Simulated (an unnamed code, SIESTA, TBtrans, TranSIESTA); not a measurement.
**Transport through Ca(111) with the stacking steps - + -**

Aim: how much does the transmission of Ca(111) with the stacking steps - + - hang on the level of theory, and what does each level cost? The current runs along the third cell vector; the first and last atoms are layers of the leads.

Program: SIESTA 5.4.2, TranSIESTA 5.4.2, TBtrans 5.4.2 and the unnamed code. Level of theory: PBE, numerical atomic orbitals (DZP), PseudoDojo norm-conserving files converted to PSML; other levels are named step by step, in the first sound run; inputs show where later runs differ. Results are calculated unless marked as measured.

## (1) The structure

The cell holds 16 atoms: 16 Ca. Cell: a = 3.903 Å, b = 3.903 Å, c = 50.992 Å, α = 90.0°, β = 90.0°, γ = 60.0°. Regions: left electrode layer, 3 atoms (3 Ca); scattering region, 10 atoms (10 Ca); right electrode layer, 3 atoms (3 Ca). The structure's axis is c.

Coordinates:

```xyz
16
Lattice="3.9032 0.0000 0.0000 1.9516 3.3803 0.0000 0.0000 0.0000 50.9916" Properties=species:S:1:pos:R:3 pbc="T T T"
Ca    0.0000    0.0000    1.5935
Ca    1.9516    1.1268    4.7805
Ca    3.9032    2.2535    7.9674
Ca    0.0000    0.0000   11.1544
Ca    1.9516    1.1268   14.3414
Ca    3.9032    2.2535   17.5284
Ca    1.9516    1.1268   20.7153
Ca    3.9032    2.2535   23.9023
Ca    1.9516    1.1268   27.0893
Ca    3.9032    2.2535   30.2762
Ca    0.0000    0.0000   33.4632
Ca    1.9516    1.1268   36.6502
Ca    3.9032    2.2535   39.8372
Ca    0.0000    0.0000   43.0241
Ca    1.9516    1.1268   46.2111
Ca    3.9032    2.2535   49.3981
```

## (2) One principal layer of the lead

First the electrode alone: a periodic run of one principal layer, saved for the self-energies. Its Fermi level is the reference for all that follows.

ELEC.fdf

```
SystemLabel ELEC
NumberOfAtoms 3
NumberOfSpecies 1
%block ChemicalSpeciesLabel
  1 20 Ca
%endblock ChemicalSpeciesLabel
LatticeConstant 1.0 Ang
%block LatticeVectors
  3.903229 0.000000 0.000000
  1.951615 3.380296 0.000000
  0.000000 0.000000 9.560920
%endblock LatticeVectors
AtomicCoordinatesFormat Ang
%block AtomicCoordinatesAndAtomicSpecies
  0.000000 0.000000 1.593487 1
  1.951615 1.126765 4.780460 1
  3.903229 2.253531 7.967434 1
%endblock AtomicCoordinatesAndAtomicSpecies
XC.Functional GGA
XC.Authors PBE
PAO.BasisSize DZP
PAO.EnergyShift 0.01 Ry
PAO.SplitNorm 0.15
Mesh.Cutoff 300 Ry
ElectronicTemperature 300 K
Spin non-polarized
MaxSCFIterations 200
SCF.MustConverge true
SCF.DM.Tolerance 0.0001
SCF.H.Tolerance 0.001 eV
SCF.Mixer.Method Pulay
SCF.Mixer.Weight 0.05
SCF.Mixer.History 10
WriteMullikenPop 1
%block kgrid.MonkhorstPack
  8 0 0 0.0
  0 8 0 0.0
  0 0 10 0.0
%endblock kgrid.MonkhorstPack
Diag.ParallelOverK true
TS.HS.Save true
TS.DE.Save true
```

Command:

```console
> OMP_NUM_THREADS=1 mpirun -n 4 siesta ELEC.fdf > dzp.lead.out
```

Output:

```text
[set-up: chosen lines alone; mixer, timer, moment and ruler lines and repeats of a warning are left out throughout]
                           *  WELCOME TO SIESTA  *
reinit: Reading from file ELEC.fdf
reinit: System Label: ELEC
Semicore shell(s) with  8 electrons included in the valence for Ca
%block PAO.Basis                 # Define Basis set
# WARNING: This information might be incomplete!
Ca                    4                    # Species label, number of l-shells
 n=3   0   1                         # n, l, Nzeta
   3.189
   1.000
 n=4   0   2                         # n, l, Nzeta
   8.412      6.393
   1.000      1.000
 n=3   1   1                         # n, l, Nzeta
   3.626
   1.000
 n=4   1   1                         # n, l, Nzeta
   8.412
   1.000
%endblock PAO.Basis
siesta: System type = bulk
initatomlists: Number of atoms, orbitals, and projectors:      3    27    54
redata: Spin configuration                          = none
redata: Mesh Cutoff                                 =   300.0000 Ry
redata: Max. number of SCF Iter                     =      200
Total number of electrons:    30.000000
siesta: k-grid: Number of k-points = 360
Attempting to read DM from file... Failed...
InitMesh: MESH = 36 x 36 x 100 = 129600
InitMesh: Mesh cutoff (required, used) =   300.000   302.345 Ry
[...]
iscf     Eharris(eV)        E_KS(eV)     FreeEng(eV)     dDmax    Ef(eV) dHmax(eV)
   scf:    1    -3149.948983    -3156.139180    -3156.144256  0.453976 -3.015260  2.284363
   scf:    2    -3156.177379    -3156.158341    -3156.163428  0.010635 -3.021040  2.142447
   scf:    3    -3156.401813    -3156.292392    -3156.297595  0.144338 -3.104606  0.026425
   scf:    4    -3156.287525    -3156.290177    -3156.295389  0.018648 -3.119076  0.280747
   scf:    5    -3156.294271    -3156.292403    -3156.297604  0.016437 -3.110734  0.015495
   scf:    6    -3156.292416    -3156.292410    -3156.297611  0.000825 -3.110572  0.002522
mix: Pulay -- inversion failed, > SVD [rank/size] 3 / 5
   scf:    7    -3156.292410    -3156.292410    -3156.297611  0.000156 -3.110487  0.000029
   scf:    8    -3156.292410    -3156.292410    -3156.297611  0.000001 -3.110486  0.000026
SCF Convergence by DM+H criterion
max |DM_out - DM_in|         :     0.0000007185
max |H_out - H_in|      (eV) :     0.0000261076
SCF cycle converged after 8 iterations
[...]
siesta: E_KS(eV) =            -3156.2924
[...]
Max    0.000479    constrained
[...]
siesta: Final energy (eV):
siesta:  Band Struct. =    -806.712752
siesta:       Kinetic =    1058.421541
siesta:       Hartree =     788.598044
siesta:         Edftu =       0.000000
siesta:       Eso     =       0.000000
siesta:    Ext. field =       0.000000
siesta:         Exch. =    -551.104997
siesta:         Corr. =     -40.062578
siesta:     Bulk bias =       0.000000
siesta:   Exch.-corr. =    -591.167575
siesta:  Ion-electron =   -2885.791706
siesta:       Ion-ion =   -1526.352713
siesta:       Ekinion =       0.000000
siesta: D3 dispersion =       0.000000
siesta:         Total =   -3156.292410
siesta:         Fermi =      -3.110486
[...]
WARNING: BASIS_ENTHALPY and BASIS_HARRIS_ENTHALPY files are deprecated. They will be removed in future releases.
[...]
Mulliken Atomic Populations:
Atom #   charge [q] valence [e]  Species
     1     0.000008    9.999992  Ca
     2    -0.000016   10.000016  Ca
     3     0.000008    9.999992  Ca
--------------------
 Total     0.000000
[...]
Job completed
Job completed
```

It took 2.6 s on 4 MPI ranks of Arm Neoverse V1, shared host; peak memory 0.65 GiB.

This step gave:

* free energy: -3156.2976 eV
* Fermi energy: -3.110 eV
* orbitals: 27
* largest coupling past the next principal layer: 0 eV

SIESTA lists orbital radii in bohr. The longest on the lead's atoms, 8.41 bohr, is 4.45 Å, so two such orbitals overlap up to 8.90 Å; the nearest atoms of layers two apart are 12.95 Å apart. The projectors of the pseudopotentials let the Hamiltonian reach a little farther than the overlap.

The open system couples each principal layer to its neighbours alone. The stored Hamiltonian has no element past the next layer.

## (3) Self-consistent junction, 0 V, case PBE, DZP

This step: PBE, numerical atomic orbitals (DZP), PseudoDojo norm-conserving files converted to PSML; open system by non-equilibrium Green functions (TranSIESTA 5.4.2).

Now the junction itself. A periodic cycle gives a start, then the density is found from Green functions with open boundaries, summed on a complex contour that starts below the deepest valence shell.

DEV.fdf

```
SystemLabel DEV
NumberOfAtoms 16
NumberOfSpecies 1
%block ChemicalSpeciesLabel
  1 20 Ca
%endblock ChemicalSpeciesLabel
LatticeConstant 1.0 Ang
%block LatticeVectors
  3.903229 0.000000 0.000000
  1.951615 3.380296 0.000000
  0.000000 0.000000 50.991576
%endblock LatticeVectors
AtomicCoordinatesFormat Ang
%block AtomicCoordinatesAndAtomicSpecies
  0.000000 0.000000 1.593487 1
  1.951615 1.126765 4.780460 1
  3.903229 2.253531 7.967434 1
  0.000000 0.000000 11.154407 1
  1.951615 1.126765 14.341381 1
  3.903229 2.253531 17.528354 1
  1.951615 1.126765 20.715328 1
  3.903229 2.253531 23.902301 1
  1.951615 1.126765 27.089275 1
  3.903229 2.253531 30.276248 1
  0.000000 0.000000 33.463222 1
  1.951615 1.126765 36.650195 1
  3.903229 2.253531 39.837169 1
  0.000000 0.000000 43.024142 1
  1.951615 1.126765 46.211116 1
  3.903229 2.253531 49.398089 1
%endblock AtomicCoordinatesAndAtomicSpecies
XC.Functional GGA
XC.Authors PBE
PAO.BasisSize DZP
PAO.EnergyShift 0.01 Ry
PAO.SplitNorm 0.15
Mesh.Cutoff 300 Ry
ElectronicTemperature 300 K
Spin non-polarized
MaxSCFIterations 200
SCF.MustConverge true
SCF.DM.Tolerance 0.002
SCF.H.Tolerance 0.03 eV
TS.SCF.DM.Tolerance 0.0001
TS.SCF.H.Tolerance 2.205e-04 Ry
SCF.Mixer.Method Pulay
SCF.Mixer.Weight 0.05
SCF.Mixer.History 10
WriteMullikenPop 1
%block kgrid.MonkhorstPack
  8 0 0 0.0
  0 8 0 0.0
  0 0 2 0.0
%endblock kgrid.MonkhorstPack
%block TS.Elecs
  Left
  Right
%endblock TS.Elecs
%block TS.Elec.Left
  HS ELEC.TSHS
  DM-init bulk
  chemical-potential Left
  semi-inf-direction -A3
  electrode-position 1
  bulk true
  Eta 0.0001 eV
  Out-of-core true
  tbt.Out-of-core false
%endblock TS.Elec.Left
%block TS.Elec.Right
  HS ELEC.TSHS
  DM-init bulk
  chemical-potential Right
  semi-inf-direction +A3
  electrode-position end -1
  bulk true
  Eta 0.0001 eV
  Out-of-core true
  tbt.Out-of-core false
%endblock TS.Elec.Right
%block TS.ChemPots
  Left
  Right
%endblock TS.ChemPots
%block TS.ChemPot.Left
  mu V/2
  contour.eq
    begin
      C-Left
      T-Left
    end
%endblock TS.ChemPot.Left
%block TS.Contour.C-Left
  part circle
  from -70.0 eV + V/2 to -10 kT + V/2
  points 40
  method g-legendre
%endblock TS.Contour.C-Left
%block TS.Contour.T-Left
  part tail
  from prev to inf
  points 10
  method g-fermi
%endblock TS.Contour.T-Left
%block TS.ChemPot.Right
  mu -V/2
  contour.eq
    begin
      C-Right
      T-Right
    end
%endblock TS.ChemPot.Right
%block TS.Contour.C-Right
  part circle
  from -70.0 eV - V/2 to -10 kT - V/2
  points 40
  method g-legendre
%endblock TS.Contour.C-Right
%block TS.Contour.T-Right
  part tail
  from prev to inf
  points 10
  method g-fermi
%endblock TS.Contour.T-Right
TS.Elecs.Neglect.Principal true
TS.Contours.Eq.Pole 2.5 eV
%block TS.Contours.nEq
  neq
%endblock TS.Contours.nEq
%block TS.Contour.nEq.neq
  part line
  from -|V|/2 - 5 kT to |V|/2 + 5 kT
  delta 0.02 eV
  method mid-rule
%endblock TS.Contour.nEq.neq
Diag.ParallelOverK true
SaveElectrostaticPotential true
DM.UseSaveDM true
SolutionMethod transiesta
TS.Voltage 0 eV
TS.SCF.dQ.Converge false
TS.Contours.nEq.Eta 0.005 eV
```

Command:

```console
> OMP_NUM_THREADS=1 mpirun -n 4 siesta DEV.fdf > dzp.scf0.out
```

Output:

```text
[set-up: chosen lines alone; mixer, timer, moment and ruler lines and repeats of a warning are left out throughout]
                           *  WELCOME TO SIESTA  *
reinit: Reading from file DEV.fdf
reinit: System Label: DEV
Semicore shell(s) with  8 electrons included in the valence for Ca
# WARNING: This information might be incomplete!
siesta: System type = bulk
initatomlists: Number of atoms, orbitals, and projectors:     16   144   288
redata: Spin configuration                          = none
redata: Mesh Cutoff                                 =   300.0000 Ry
redata: Max. number of SCF Iter                     =      200
Total number of electrons:   160.000000
siesta: k-grid: Number of k-points = 77
Electrode: Left has very few k-points in the semi-infinite direction, at least 20 is recommended.
ts: Voltage                                         =    0.0000 Volts
ts: Electronic temperature                          =  300.000000 K
ts: Solution method                                 =    BTD
ts:           >> Electrodes <<
ts: >> Left
ts:   Semi-infinite direction for electrode         = negative wrt. E3
ts:   Chemical shift                                =    0.000000 eV
ts:   Electronic temperature                        =  300.000000 K
ts:   Bulk H, S in electrode region                 =    T
ts: >> Right
ts:   Semi-infinite direction for electrode         = positive wrt. E3
ts:   Chemical shift                                =    0.000000 eV
ts:   Electronic temperature                        =  300.000000 K
ts:   Bulk H, S in electrode region                 =    T
ts:            >> Residual contour <<
ts:    Number of poles                              =   16
ts:          >> Equilibrium contour <<
 Left principal cell is perfect!
 Right principal cell is perfect!
Attempting to read DM, EDM from TSDE file... Failed...
Attempting to read DM from file... Failed...
transiesta: Initialization run using siesta
InitMesh: MESH = 36 x 36 x 540 = 699840
InitMesh: Mesh cutoff (required, used) =   300.000   309.951 Ry
[...]
iscf     Eharris(eV)        E_KS(eV)     FreeEng(eV)     dDmax    Ef(eV) dHmax(eV)
   scf:    1   -16799.674984   -16832.725761   -16832.745427  0.455723 -2.999672  5.497002
   scf:    2   -16827.815605   -16831.282847   -16831.302189  0.072731 -3.083822 19.629616
   scf:    3   -16830.927413   -16832.626905   -16832.646709  0.084885 -3.009169 10.397525
   scf:    4   -16832.619236   -16832.623577   -16832.643400  0.004748 -3.014790 10.758168
   scf:    5   -16834.135903   -16833.570846   -16833.591008  0.160377 -3.416146  0.235094
   scf:    6   -16833.574571   -16833.573098   -16833.593313  0.009889 -3.444667  0.189793
   scf:    7   -16833.573105   -16833.573104   -16833.593319  0.000146 -3.444857  0.175841
   scf:    8   -16833.573178   -16833.573151   -16833.593368  0.000895 -3.448477  0.157163
   scf:    9   -16833.573319   -16833.573269   -16833.593489  0.001810 -3.455635  0.067907
   scf:   10   -16833.572770   -16833.573087   -16833.593317  0.002721 -3.465415  0.114170
   scf:   11   -16833.573226   -16833.573159   -16833.593391  0.000495 -3.469175  0.085728
   scf:   12   -16833.573354   -16833.573294   -16833.593521  0.001918 -3.467384  0.005092
SCF Convergence by DM+H criterion
max |DM_out - DM_in|         :     0.0019178347
max |H_out - H_in|      (eV) :     0.0050915925
SCF cycle converged after 12 iterations
[...]
*  WELCOME TO TRANSIESTA  *
[...]
transiesta: Initializing bulk DM in electrodes.
[...]
transiesta: Charge distribution, target =    160.00000
Total charge                  [Q]  :    160.00243
Device                        [D]  :     99.77451
Left                          [E1] :    29.77699
Left                 / device [C1] :     0.22585
Right                         [E2] :    29.77699
Right                / device [C2] :     0.22509
Other                         [O]  :      0.22301
Excess charge                [dQ]  :  2.43499E-03
ts-q:         D        E1        C1        E2        C2         dQ
ts-q:    99.799    29.777     0.238    29.777     0.240  0.547E-01
[...]
iscf     Eharris(eV)        E_KS(eV)     FreeEng(eV)     dDmax    Ef(eV) dHmax(eV)
ts-scf:    1   -19493.482460   -19493.148575   -19493.148575  0.015970 -3.467384  0.604082
ts-q:    99.777    29.777     0.212    29.777     0.197 -0.365E-01
ts-scf:    2   -19491.651083   -19492.441263   -19492.441263  0.022643 -3.467384  3.285494
ts-q:    99.738    29.777     0.207    29.777     0.207 -0.710E-01
ts-scf:    3   -19492.352970   -19492.423663   -19492.423663  0.011309 -3.467384  0.915605
ts-q:    99.766    29.777     0.228    29.777     0.222 -0.659E-02
ts-scf:    4   -19493.220936   -19492.817365   -19492.817365  0.013163 -3.467384  0.832105
ts-q:    99.777    29.777     0.225    29.777     0.226  0.460E-02
ts-scf:    5   -19492.899003   -19492.859713   -19492.859713  0.004146 -3.467384  0.104470
ts-q:    99.776    29.777     0.225    29.777     0.225  0.235E-02
ts-scf:    6   -19492.839002   -19492.849790   -19492.849790  0.000950 -3.467384  0.013751
ts-q:    99.776    29.777     0.224    29.777     0.225  0.184E-02
ts-scf:    7   -19492.838392   -19492.844191   -19492.844191  0.000606 -3.467384  0.017610
ts-q:    99.776    29.777     0.224    29.777     0.224  0.159E-02
ts-scf:    8   -19492.836570   -19492.840427   -19492.840427  0.000326 -3.467384  0.005652
ts-q:    99.776    29.777     0.224    29.777     0.224  0.161E-02
ts-scf:    9   -19492.836999   -19492.838710   -19492.838710  0.000369 -3.467384  0.004583
ts-q:    99.776    29.777     0.224    29.777     0.224  0.133E-02
ts-scf:   10   -19492.833331   -19492.836072   -19492.836072  0.000088 -3.467384  0.003441
ts-q:    99.777    29.777     0.224    29.777     0.224  0.166E-02
ts-scf:   11   -19492.838768   -19492.837360   -19492.837360  0.000117 -3.467384  0.005680
ts-q:    99.777    29.777     0.224    29.777     0.224  0.146E-02
ts-scf:   12   -19492.833624   -19492.835529   -19492.835529  0.000050 -3.467384  0.001650
SCF Convergence by DM+H criterion
max |DM_out - DM_in|         :     0.0000503922
max |H_out - H_in|      (eV) :     0.0016504089
     Q(TS) - Q(dev)          :     0.0014608895
SCF cycle converged after 12 iterations
[...]
siesta: E_KS(eV) =           -16833.6039
[...]
Max    0.019131    constrained
[...]
Max    0.018168    constrained
[...]
transiesta: Charge distribution, target =    160.00000
Total charge                  [Q]  :    160.00146
Device                        [D]  :     99.77663
Left                          [E1] :    29.77699
Left                 / device [C1] :     0.22423
Right                         [E2] :    29.77699
Right                / device [C2] :     0.22361
Other                         [O]  :      0.22301
Excess charge                [dQ]  :  1.46089E-03
[...]
siesta: Final energy (eV):
siesta:  Band Struct. =   -4361.406961
siesta:       Kinetic =    5645.190636
siesta:       Hartree =    4147.071488
siesta:         Edftu =       0.000000
siesta:       Eso     =       0.000000
siesta:    Ext. field =       0.000000
siesta:         Exch. =   -2939.271496
siesta:         Corr. =    -213.673061
siesta:     Bulk bias =       0.000000
siesta:   Exch.-corr. =   -3152.944557
siesta:  Ion-electron =  -15332.468441
siesta:       Ion-ion =   -8140.453042
siesta:       Ekinion =       0.000000
siesta: D3 dispersion =       0.000000
siesta:         Total =  -16833.603916
ts:         E-dN  =       0.000000
ts:     Band Stru =   -2723.867947
ts:       Kinetic =    3529.553396
ts:      Ion-elec =  -15876.062813
ts:         Total =  -19492.835529
siesta:         Fermi =      -3.467384
[...]
WARNING: BASIS_ENTHALPY and BASIS_HARRIS_ENTHALPY files are deprecated. They will be removed in future releases.
[...]
Mulliken Atomic Populations:
Atom #   charge [q] valence [e]  Species
     1     0.000008    9.999992  Ca
     2    -0.000132   10.000132  Ca
     3    -0.000487   10.000487  Ca
     4     0.003070    9.996930  Ca
     5     0.004319    9.995681  Ca
     6    -0.004897   10.004897  Ca
     7    -0.002540   10.002540  Ca
     8    -0.002608   10.002608  Ca
     9    -0.004881   10.004881  Ca
    10     0.004372    9.995628  Ca
    11     0.002875    9.997125  Ca
    12     0.000299    9.999701  Ca
    13    -0.000560   10.000560  Ca
    14    -0.000193   10.000193  Ca
    15    -0.000115   10.000115  Ca
    16     0.000008    9.999992  Ca
--------------------
 Total    -0.001461
[...]
Job completed
Job completed
```

Wall time 25 s (4 MPI ranks); peak memory 0.85 GiB.

This step gave:

```
orbitals                         : 144
excess charge of the open region : 0.00146 e
```

The open region is not held to a fixed charge; it ends 0.0015 electron over neutrality, which is small.

[end of part 1 of 4]

[Logs are printed without paths, hosts, clocks, repeated set-up lines and the standing remarks that a program may print on its own settings, such as how far it seeks lower states.]

[Hosts, paths, dates, database ids (printed as entryN), source tags and the programs' standing remarks are cut or masked in the printed files.]

[The hand estimate by Mott's formula is printed only where it lies within 25 % of the full integral.]
